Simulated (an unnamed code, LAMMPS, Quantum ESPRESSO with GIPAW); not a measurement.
# From local structure to NMR parameters in Ge8Ca8O24

The model is a germanate glass of 40 atoms, Ge8Ca8O24, relaxed by DFT.

```xyz
40
Lattice="8.3004 -0.5312 0.0262 -0.5312 8.5719 0.5010 0.0262 0.5010 8.3182" Properties=species:S:1:pos:R:3 pbc="T T T"
Ge    0.4588    2.2773    0.2766
Ge    5.5913    2.9426    1.1652
Ge    6.6234    7.4204    1.5773
Ge    1.3274    5.2440    6.5630
Ge    4.4673   -0.0675    0.1532
Ge    7.4762    2.2540    5.5980
Ge    6.6598    7.6805    4.7376
Ge    1.6710    3.2402    3.3745
Ca    1.4943    8.5618    2.8462
Ca    7.1021    4.6822    3.7557
Ca    2.7104    5.2242    0.8206
Ca    6.8054    5.5665    7.5102
Ca    3.7493    6.3297    4.0505
Ca    1.5605    8.7281    6.2077
Ca    4.8197    1.4615    3.8963
Ca    3.8303    3.3020    6.5128
O    -0.0634    3.0993    3.9051
O     5.5045    8.1723    8.5397
O     5.8606    2.9587    5.5777
O     7.3087    2.8342    0.5440
O     2.9377    8.2604    4.5254
O     0.0684    7.9744    4.4990
O     3.0334    7.3271    1.6045
O     6.7004    0.5893    5.0428
O     5.9245    6.1972    5.3509
O     4.8421    1.2978    1.3070
O     0.2028    0.5306    0.9072
O     5.7602    7.7609    3.1300
O     0.2180    2.0731    6.8499
O     8.0674    4.2267    5.9354
O     2.6992    2.3967    4.5212
O     2.0657    4.8966    2.9367
O     2.8798    5.2424    5.7984
O     1.7169    4.0019    7.8883
O     5.4251    3.5020    2.7962
O     1.6426    2.3000    1.8124
O     1.0175    6.7269    7.4629
O     3.6285    1.0943    7.1275
O     7.1657    5.7770    1.5668
O     4.8257    4.5076    8.3160
```

Atoms are numbered through the whole cell, in this order.

| atom | surroundings | further | mean bond (Å) | bridge angle (°) |
| --- | --- | --- | --- | --- |
| Ge1 | Ge[5] | next 5 Ge | 1.884 | 133 |
| Ge2 | Ge[4] | next 2 Ge | 1.785 | 141 |
| Ge3 | Ge[4] | next 3 Ge | 1.778 | 124 |
| Ge4 | Ge[4] | next 2 Ge | 1.778 | 125 |
| Ge5 | Ge[4] | next 2 Ge | 1.781 | 125 |
| Ge6 | Ge[5] | next 4 Ge | 1.885 | 130 |
| Ge7 | Ge[4] | next 2 Ge | 1.776 | 130 |
| Ge8 | Ge[4] | next 2 Ge | 1.789 | 133 |
| Ca9 | Ca[5] | - | 2.322 | - |
| Ca10 | Ca[6] | - | 2.473 | - |
| Ca11 | Ca[5] | - | 2.404 | - |
| Ca12 | Ca[6] | - | 2.497 | - |
| Ca13 | Ca[6] | - | 2.461 | - |
| Ca14 | Ca[6] | - | 2.475 | - |
| Ca15 | Ca[7] | - | 2.495 | - |
| Ca16 | Ca[6] | - | 2.384 | - |

Q: Estimate the NMR parameters of these atoms (PBE; GIPAW shieldings, PAW field gradients).

σ_iso holds no macroscopic shape term. C_Q is for 73Ge and 43Ca.

| atom | σ_iso (ppm) | span (ppm) | C_Q (MHz) | η_Q |
| --- | --- | --- | --- | --- |
| Ge1 | 1481 | 193 | -22.4 | 0.48 |
| Ge2 | 1312 | 287 | 39.9 | 0.77 |
| Ge3 | 1312 | 258 | 32.2 | 0.22 |
| Ge4 | 1275 | 335 | -50.5 | 0.57 |
| Ge5 | 1296 | 297 | 38.0 | 0.80 |
| Ge6 | 1444 | 503 | 50.2 | 0.62 |
| Ge7 | 1275 | 226 | -41.8 | 0.12 |
| Ge8 | 1307 | 316 | 36.5 | 0.72 |
| Ca9 | 1009 | 118 | -5.43 | 0.81 |
| Ca10 | 1075 | 66 | 3.23 | 0.83 |
| Ca11 | 1043 | 107 | 4.43 | 0.50 |
| Ca12 | 1080 | 100 | -3.82 | 0.52 |
| Ca13 | 1049 | 125 | 2.70 | 0.09 |
| Ca14 | 1058 | 68 | -3.70 | 0.54 |
| Ca15 | 1030 | 151 | 4.97 | 0.77 |
| Ca16 | 1038 | 91 | 3.37 | 0.50 |

Higher coordination shields Ge: the mean shift (read from the shieldings) drops by 166 ppm for each further neighbour. The 43Ca shift (read from the shieldings) falls as the mean bond lengthens (correlation -0.72 over 8 atoms). Over the 5 sites of class Ca[6], σ_iso rises with the mean bond length, by 3.4 ppm for each 0.01 Å (correlation +0.84; few points, so a rough guide). A cell this small, quenched at 100 K/ps, samples local units but gives no reliable shares of them. Strain and the lack of motion tend to raise the couplings of tetrahedral and modifier sites above measured ones. The response used a single k-point, (¼, ¼, ¼). In tests on three oxide cells of about 25 atoms that left errors of 1 to 3.5 ppm on Si and Al, under 1 ppm on B, Li and H and 5 to 12 ppm on O (r.m.s., against a shifted 2×2×2 mesh); other nuclei were not tested. Spans missed by up to 10 ppm on Si and Al and by tens of ppm on O, so none are given for anions.

Source: calculation with the unnamed code and Quantum ESPRESSO with GIPAW.

Wall times in the study that this comes from, which may hold more runs than are used here (PBE, CaGeO3, 40 atoms), on shared hosts:

| program | run | k-mesh | cutoff | hardware | wall time |
| --- | --- | --- | --- | --- | --- |
| unnamed code | SCF and fields at the nuclei | 2×2×2 | 420 eV | 4 threads of Arm Neoverse V2 | 31 s |

Each time is that of one step. Some steps read the files of earlier runs, which need not all be listed here.

[Logs are printed without paths, hosts, clocks, repeated set-up lines and the standing remarks that a program may print on its own settings, such as how far it seeks lower states.]

[Hosts, paths, dates, database ids (printed as entryN), source tags and the programs' standing remarks are cut or masked in the printed files.]

[Where a shifted k mesh is named, it is that of the shielding runs; field gradients and relaxations by the unnamed code can have run on the unshifted mesh.]

[This study's Quantum ESPRESSO runs used a patched development version (8.0dev).]
